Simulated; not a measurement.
# Tl chain started as a zigzag: one chain at several levels of theory, part 3 of 4

Wanted: the relaxed geometry and the open channels of the Tl chain started as a zigzag, by several methods.

DFT PBE, plane waves, PAW; relaxation of a chain's period (the session's first sound run).

So far, conductance of the lead as this run defines it (G₀): step 3 (bands of the perfect wire, level PBE, k-mesh 1×1×26) 4.00; step 5 (RPBE, another cell) 4.00.

In doubt: warnings of the run leave room for a lower electronic state (steps 6, 11), so energies may not be the lowest and differences between runs may mislead.

### Step 6. Relaxing the period

This step: DFT PBEsol, plane waves, PAW; relaxation of a chain's period.

The relaxation is repeated under another functional. PBEsol weakens PBE's gradient terms and usually lands between LDA and PBE.

Input file input.yaml:

```yaml
crystal:
  lattice:
    - [9.0, 0.0, 0.0]
    - [0.0, 7.5, 0.0]
    - [0.0, 0.0, 4.8650412367]
  atoms:
    - { symbol: Tl, position: [0.428144769, 0.5, 0.0], spin: 0.5 }
    - { symbol: Tl, position: [0.571855231, 0.5, 0.5], spin: 0.5 }
magnetization:
  spin_polarized: true
kpoints:
  mp_grid: { grid: [1, 1, 17] }
scf:
  occupations: { method: fermi_dirac, width: 0.05 }
hamiltonian:
  xc: pbesol
relax:
  cell: { fix: [a, b, alpha, beta, gamma] }
  max_steps: 60
```

Started as:

```
dft run input.yaml --threads 4 --pin off --max-ram 8192MiB --backend cpu --events-out ev --progress --plain --runs-dir out
```

Numbers of over 12 decimals in the logs are rounded to 6 here.

The program printed:

```text
[...]
Crystal: 2 atoms, lattice volume = 328.390 Å³
Basis set: ecut = 420 eV, 6395 PW (Γ), exchange–correlation on 128×108×72 points (8 copies of the dense FFT grid, shifted against one another)
Bands: 18, of which v1, the nominal top of the filled ones, is band 13 counted from 1 (12 counted from 0)
Symmetry: 8 space group operations
[...]
0.000000       0.000000      -0.024893
  P = ⅓ Tr σ = -0.1801 GPa (-1.801 kbar)
--- Relaxed structure (13 steps of the walk, 13 accepted, 1 SCFs on fresh bases) ---
[...]
cell:  # Å, volume = 202.5650 Å³
    - [9.0, 0.0, 0.0]
    - [0.0, 7.5, 0.0]
    - [0.0, 0.0, 3.000963]
  atoms:
    - { symbol: Tl, position: [0.333249, 0.5, 0.0] }
    - { symbol: Tl, position: [0.666751, 0.5, 0.500000] }
[key lines of the parts left out:]
SCF converged after 6 iterations
Magnetization: -0.0000 μB (13.0000 up, 13.0000 down)
Free energy (F): -22589.977848 eV
Fermi energy:    0.162469 eV
```

The job ended after 36 s (4 threads of Arm Neoverse V2, shared host; peak memory 0.59 GiB).

The steps of the relaxation:

```
step  energy less that of the first step (eV)  largest force component (eV/Å)  pressure (GPa)  volume (Å³)
   1                                   0.0000                          0.6749            0.72       328.39
   2                                  -0.1235                          0.1235            0.14       333.99
   3                                  -0.1308                          0.0505            0.04       332.95
   4                                  -0.1440                          0.1111           -0.16       325.97
   5                                  -0.1550                          0.2680           -0.32       315.02
   6                                  -0.1978                          0.4008           -0.42       299.22
   7                                  -0.2986                          0.2782           -0.39       283.19
   8                                  -0.4129                          0.1670           -0.40       267.23
   9                                  -0.5520                          0.0875           -0.47       251.23
  10                                  -0.7894                          0.1610           -0.58       234.82
  11                                  -1.0136                          0.2025           -0.63       218.48
  12                                  -1.1594                          0.0037           -0.15       202.22
  13                                  -1.1594                          0.0010           -0.17       202.57
 14*                                  -1.1578                          0.0011           -0.18       202.57
```

Relaxation steps marked * repeat the geometry before them on a plane-wave basis chosen anew for their cell, so energy and pressure can jump there.

Forces are held to the 8 operations that the run works with; a distortion that breaks them can't arise in this run.

```
cell as run  before  after   change
      c (Å)   4.865  3.001  -38.3 %
```

The atoms that moved most (Å, along periodic axes as changes of fractional coordinates times the final cell, across vacuum about the mean position):

```
atom      dx     dy     dz  length
 Tl1  -0.854  0.000  0.000   0.854
 Tl2   0.854  0.000  0.000   0.854
```

Final coordinates:

```xyz
2
Lattice="9.0000 0.0000 0.0000 0.0000 7.5000 0.0000 0.0000 0.0000 3.0010" Properties=species:S:1:pos:R:3
Tl    2.9992    3.7500    0.0000
Tl    6.0008    3.7500    1.5005
```

The cell's length comes to 3.001 Å, -2.5 % against the first run, with no moment. That is -38 % against the start, more than a small adjustment.

### Step 7. The wire at its relaxed period, level PBEsol, k-mesh 1×1×27

This step: DFT PBEsol, plane waves, PAW; channels and complex bands of a perfect chain.

The channels are counted again under PBEsol, at the period that it gave.

Input file input.yaml:

```yaml
crystal:
  lattice:
    - [9.0, 0.0, 0.0]
    - [0.0, 7.5, 0.0]
    - [0.0, 0.0, 3.0009631094]
  atoms:
    - { symbol: Tl, position: [0.333248708, 0.5, 0.0] }
    - { symbol: Tl, position: [0.666751292, 0.5, 0.5] }
kpoints:
  mp_grid: { grid: [1, 1, 27] }
  band_path: { path: ["Γ", Z], npoints: 60 }
scf:
  occupations: { method: fermi_dirac, width: 0.05 }
hamiltonian:
  xc: pbesol
output:
  transmission:
    e_range: [-2, 2]
    de: 0.035
    kmesh: [1, 1]
    reduced_basis: true
    leads: [[0, 0]]
  dos: { projected: true, e_range: [-6, 4] }
```

The program printed:

```text
[...]
Crystal: 2 atoms, lattice volume = 202.565 Å³
Basis set: ecut = 420 eV, 3913 PW (Γ)
Bands: 17, of which v1, the nominal top of the filled ones, is band 13 counted from 1 (12 counted from 0)
Symmetry: 8 space group operations
[...]
k-points: 14 of 27
[...]
k-point 13: bands = [... 9 lower, -10.7456, -3.6588, -3.2041, -0.7348, -0.2913, 3.6358, 3.8608, 3.9438]
--- Transmission ---
  basis      : 595 plane waves across, 4 finite elements along
  points     : 1, standing for a mesh of 1 x 1
[...]
crystal 0  : Tl2, at the sites [0, 0], period 3.0010 Å: whole cells are its period
[...]
filled         : 13.4 meV over the level at which it is neutral
    channels       : 4.000000e0 a spin
[...]
[key lines of the parts left out:]
SCF converged after 7 iterations
Free energy (F): -22589.973402 eV
Fermi energy:    0.230557 eV
```

Elapsed: 26 s, on 4 threads; peak memory 0.71 GiB.

Open channels of the lead, one spin against energy, zero at the Fermi level:

```
energy (eV)  open channels of the lead, one spin
     -1.195                                    0
     -0.985                                    2
     -0.810                                    3
     -0.600                                    3
     -0.390                                    4
     -0.215                                    4
     -0.005                                    4
      0.205                                    4
      0.415                                    4
      0.590                                    4
      0.800                                    4
      1.010                                    4
      1.185                                    5
      1.395                                    5
      1.605                                    3
      1.815                                    3
```

At the computed energy nearest the Fermi level there are 4 channels a spin, and the thermal average gives 4.00 G₀.

### Step 8. Relaxation of atoms and period

This step: DFT LDA, plane waves, PAW; relaxation of a chain's period.

The relaxation is repeated under another functional. LDA has no gradient terms and tends to overbind, so it marks the short end of the likely bond lengths.

Input file input.yaml:

```yaml
crystal:
  lattice:
    - [9.0, 0.0, 0.0]
    - [0.0, 7.5, 0.0]
    - [0.0, 0.0, 4.8650412367]
  atoms:
    - { symbol: Tl, position: [0.428144769, 0.5, 0.0], spin: 0.5 }
    - { symbol: Tl, position: [0.571855231, 0.5, 0.5], spin: 0.5 }
magnetization:
  spin_polarized: true
kpoints:
  mp_grid: { grid: [1, 1, 17] }
scf:
  occupations: { method: fermi_dirac, width: 0.05 }
hamiltonian:
  xc: lda
relax:
  cell: { fix: [a, b, alpha, beta, gamma] }
  max_steps: 60
```

The program printed:

```text
[...]
Crystal: 2 atoms, lattice volume = 328.390 Å³
Basis set: ecut = 420 eV, 6395 PW (Γ)
Bands: 18, of which v1, the nominal top of the filled ones, is band 13 counted from 1 (12 counted from 0)
Symmetry: 8 space group operations
[...]
k-points: 9 of 17
[...]
Starting moments: Σ|m| = 1 μB on 2 of 2 sites
[...]
0.000000       0.000000      -0.002658
  P = ⅓ Tr σ = -0.1771 GPa (-1.771 kbar)
--- Relaxed structure (16 steps of the walk, 15 accepted, 1 SCFs on fresh bases) ---
[...]
cell:  # Å, volume = 199.0409 Å³
    - [9.0, 0.0, 0.0]
    - [0.0, 7.5, 0.0]
    - [0.0, 0.0, 2.948754]
  atoms:
    - { symbol: Tl, position: [0.337458, 0.5, 0.0] }
    - { symbol: Tl, position: [0.662542, 0.5, 0.500000] }
[key lines of the parts left out:]
SCF converged after 6 iterations
Magnetization: 0.0000 μB (13.0000 up, 13.0000 down)
Free energy (F): -22291.600916 eV
Fermi energy:    -0.036376 eV
```

It took 28 s on 4 threads; peak memory 0.55 GiB.

Relaxation path:

```
step  energy less that of the first step (eV)  largest force component (eV/Å)  pressure (GPa)  volume (Å³)
   1                                   0.0000                          0.4793            0.52       328.39
   2                                  -0.0602                          0.0609            0.10       331.83
   3                                  -0.0623                          0.0286            0.05       330.95
   4                                  -0.0774                          0.1152           -0.17       323.30
   5                                  -0.0910                          0.3741           -0.45       307.36
   6                                  -0.1608                          0.4646           -0.51       290.94
   7                                  -0.3035                          0.1499           -0.32       274.96
   8                                  -0.4214                          0.1533           -0.14       258.99
   9                                  -0.5581                          0.3425           -0.17       242.74
  10                                  -0.8397                          0.2435           -0.51       226.72
  11                                  -1.0974                          0.2090           -0.61       210.70
  12                                  -1.1738                          0.0804            0.06       194.69
  13                                  -1.0456                          0.3390           -1.12       207.18
  14                                  -1.1891                          0.0325           -0.09       197.62
  15                                  -1.1904                          0.0366           -0.14       199.17
  16                                  -1.1908                          0.0036           -0.17       199.04
 17*                                  -1.1893                          0.0034           -0.18       199.04
```

Relaxation steps marked * repeat the geometry before them on a plane-wave basis chosen anew for their cell, so energy and pressure can jump there. Relaxation step 13 was tried and not accepted.

Forces are held to the 8 operations that the run works with; a distortion that breaks them can't arise in this run.

```
cell as run  before  after   change
      c (Å)   4.865  2.949  -39.4 %
```

The atoms that moved most (Å, along periodic axes as changes of fractional coordinates times the final cell, across vacuum about the mean position):

```
atom      dx     dy     dz  length
 Tl1  -0.816  0.000  0.000   0.816
 Tl2   0.816  0.000  0.000   0.816
```

The relaxed structure:

```
Tl
1.0
     9.00000    0.00000    0.00000
     0.00000    7.50000    0.00000
     0.00000    0.00000    2.94875
Tl
2
Direct
  0.33746 0.50000 0.00000
  0.66254 0.50000 0.50000
```

The cell's length comes to 2.949 Å, -4.2 % against the first run, with no moment. That is -39 % against the start, more than a small adjustment.

### Step 9. Bands of the perfect wire, level LDA, k-mesh 1×1×28

This step: DFT LDA, plane waves, PAW; channels and complex bands of a perfect chain.

The channels are counted again under LDA, at the period that it gave.

Input file input.yaml:

```yaml
crystal:
  lattice:
    - [9.0, 0.0, 0.0]
    - [0.0, 7.5, 0.0]
    - [0.0, 0.0, 2.9487535728]
  atoms:
    - { symbol: Tl, position: [0.337457685, 0.5, 0.0] }
    - { symbol: Tl, position: [0.662542315, 0.5, 0.5] }
kpoints:
  mp_grid: { grid: [1, 1, 28] }
  band_path: { path: ["Γ", Z], npoints: 60 }
scf:
  occupations: { method: fermi_dirac, width: 0.05 }
hamiltonian:
  xc: lda
output:
  transmission:
    e_range: [-2, 2]
    de: 0.035
    kmesh: [1, 1]
    reduced_basis: true
    leads: [[0, 0]]
  dos: { projected: true, e_range: [-6, 4] }
```

The program printed:

```text
[...]
Crystal: 2 atoms, lattice volume = 199.041 Å³
Basis set: ecut = 420 eV, 3871 PW (Γ)
Bands: 17, of which v1, the nominal top of the filled ones, is band 13 counted from 1 (12 counted from 0)
Symmetry: 8 space group operations
[...]
k-points: 15 of 28
[...]
k-point 14: bands = [... 9 lower, -10.8208, -3.4937, -3.4937, -0.7093, -0.7093, 3.7067, 3.7067, 4.1359]
--- Transmission ---
  basis      : 595 plane waves across, 4 finite elements along
  points     : 1, standing for a mesh of 1 x 1
[...]
crystal 0  : Tl2, at the sites [0, 0], period 2.9488 Å: whole cells are its period
[...]
filled         : 20.9 meV under the level at which it is neutral
    channels       : 4.000000e0 a spin
[...]
[key lines of the parts left out:]
SCF converged after 6 iterations
Free energy (F): -22291.594964 eV
Fermi energy:    0.006323 eV
```

Elapsed: 29 s, on 4 threads; peak memory 0.7 GiB.

The open channels of the lead, one spin by energy, zero at the Fermi level:

```
energy (eV)  open channels of the lead, one spin
      -2.00                                    0
      -1.90                                    0
      -1.79                                    0
      -1.69                                    0
      -1.58                                    0
      -1.48                                    0
      -1.37                                    0
      -1.23                                    0
      -1.12                                    0
      -1.02                                    0
      -0.92                                    2
      -0.81                                    3
      -0.70                                    3
      -0.60                                    3
      -0.49                                    4
      -0.39                                    4
      -0.28                                    4
      -0.18                                    4
      -0.07                                    4
      -0.01                                    4
       0.07                                    4
       0.17                                    4
       0.28                                    4
       0.38                                    4
       0.48                                    4
       0.59                                    4
       0.69                                    4
       0.80                                    4
       0.91                                    4
       1.01                                    4
       1.11                                    4
       1.22                                    5
       1.36                                    5
       1.47                                    5
       1.57                                    5
       1.68                                    5
       1.78                                    3
       1.89                                    3
       1.99                                    3
```

At the computed energy nearest the Fermi level there are 4 channels a spin, and the thermal average gives 4.00 G₀.

### Step 10. Side by side

Times are for 4 threads of Arm Neoverse V2, shared host. The runs compared:

```
no.   level  conductance of the lead as this run defines it (G₀)  time  memory (GiB)
  1     PBE                                                4.000  33 s          0.68
  2    RPBE                                                4.000  27 s          0.68
  3  PBEsol                                                4.000  26 s          0.71
  4     LDA                                                4.000  29 s           0.7
```

The runs together. The open channels of the lead by energy, zero at the Fermi level:

```
energy (eV)  PBE  RPBE  PBEsol  LDA
     -1.195    0     0       0    0
     -0.985    0     0       2    2
     -0.810    2     2       3    3
     -0.600    3     3       3    3
     -0.390    3     3       4    4
     -0.215    4     4       4    4
     -0.005    4     4       4    4
      0.205    4     4       4    4
      0.415    4     4       4    4
      0.590    4     4       4    4
      0.800    4     4       4    4
      1.010    4     4       4    4
      1.185    5     5       5    4
      1.395    3     3       5    5
      1.605    3     3       3    5
      1.815    3     3       3    3
```

### Step 11. Relaxing the period, cutoff 820 eV

This step: DFT PBE, plane waves, norm-conserving; relaxation of a chain's period.

The same functional on other atomic datasets tests how far the result hangs on the treatment of the cores. Against the first PBE run of this kind, the cutoff is 820 eV against 420.

Input file input.yaml:

```yaml
crystal:
  lattice:
    - [9.0, 0.0, 0.0]
    - [0.0, 7.5, 0.0]
    - [0.0, 0.0, 4.8650412367]
  atoms:
    - { symbol: Tl, position: [0.428144769, 0.5, 0.0], spin: 0.5 }
    - { symbol: Tl, position: [0.571855231, 0.5, 0.5], spin: 0.5 }
magnetization:
  spin_polarized: true
kpoints:
  mp_grid: { grid: [1, 1, 17] }
scf:
  occupations: { method: fermi_dirac, width: 0.05 }
hamiltonian:
  xc: pbe
  pseudopotentials: { kind: nc }
relax:
  cell: { fix: [a, b, alpha, beta, gamma] }
  max_steps: 60
```

The program printed:

```text
[...]
Crystal: 2 atoms, lattice volume = 328.390 Å³
Basis set: ecut = 820 eV, 17495 PW (Γ), exchange–correlation on 180×144×96 points (8 copies of the dense FFT grid, shifted against one another)
Bands: 18, of which v1, the nominal top of the filled ones, is band 13 counted from 1 (12 counted from 0)
Symmetry: 8 space group operations
[...]
0.000000       0.000000       0.020425
  P = ⅓ Tr σ = -0.1934 GPa (-1.934 kbar)
--- Relaxed structure (13 steps of the walk, 13 accepted, 1 SCFs on fresh bases) ---
[...]
cell:  # Å, volume = 207.6631 Å³
    - [9.0, 0.0, 0.0]
    - [0.0, 7.5, 0.0]
    - [0.0, 0.0, 3.076490]
  atoms:
    - { symbol: Tl, position: [0.325449, 0.5, 0.0] }
    - { symbol: Tl, position: [0.674551, 0.5, 0.500000] }
[key lines of the parts left out:]
SCF converged after 5 iterations
Magnetization: -0.0000 μB (13.0000 up, 13.0000 down)
Free energy (F): -3989.548478 eV
Fermi energy:    0.375262 eV
```

It took 99 s on 4 threads; peak memory 1.1 GiB.

The cell's length comes to 3.076 Å, -0.0 % against the first run, with no moment. That is -37 % against the start, more than a small adjustment.

### Step 12. Relaxing the period

This step: DFT PBE, plane waves, PAW; relaxation of a chain's period.

No moment formed, so a run without spin should agree; this checks it and saves time.

input.yaml, the sections that differ from step 11:

```yaml
crystal:
  lattice:
    - [9.0, 0.0, 0.0]
    - [0.0, 7.5, 0.0]
    - [0.0, 0.0, 4.8650412367]
  atoms:
    - { symbol: Tl, position: [0.428144769, 0.5, 0.0] }
    - { symbol: Tl, position: [0.571855231, 0.5, 0.5] }
hamiltonian:
  xc: pbe
# kpoints, scf, relax: as in step 11
# magnetization: removed
```

The program printed:

```text
[...]
Crystal: 2 atoms, lattice volume = 328.390 Å³
Basis set: ecut = 420 eV, 6395 PW (Γ), exchange–correlation on 128×108×72 points (8 copies of the dense FFT grid, shifted against one another)
Bands: 17, of which v1, the nominal top of the filled ones, is band 13 counted from 1 (12 counted from 0)
Symmetry: 8 space group operations
[...]
k-points: 9 of 17
[...]
-0.783660       0.000000       0.000000
        0.000000       0.178455       0.000000
        0.000000       0.000000      -0.014175
  P = ⅓ Tr σ = -0.2065 GPa (-2.065 kbar)
--- Relaxed structure (13 steps of the walk, 13 accepted, 1 SCFs on fresh bases) ---
[...]
cell:  # Å, volume = 207.7516 Å³
    - [9.0, 0.0, 0.0]
    - [0.0, 7.5, 0.0]
    - [0.0, 0.0, 3.077802]
  atoms:
    - { symbol: Tl, position: [0.325445, 0.5, 0.0] }
    - { symbol: Tl, position: [0.674555, 0.5, 0.5] }
[key lines of the parts left out:]
SCF converged after 6 iterations
Free energy (F): -22887.265519 eV
Fermi energy:    0.268160 eV
```

It took 11 s on 4 threads; peak memory 0.53 GiB.

The cell's length comes to 3.078 Å, -0.0 % against the first run, with spin left out. That is -37 % against the start, more than a small adjustment.

(Continued in part 4 of 4.)

[Logs are printed without paths, hosts, clocks, repeated set-up lines and the standing remarks that a program may print on its own settings, such as how far it seeks lower states.]

[Hosts, paths, dates, database ids (printed as entryN), source tags and the programs' standing remarks are cut or masked in the printed files.]
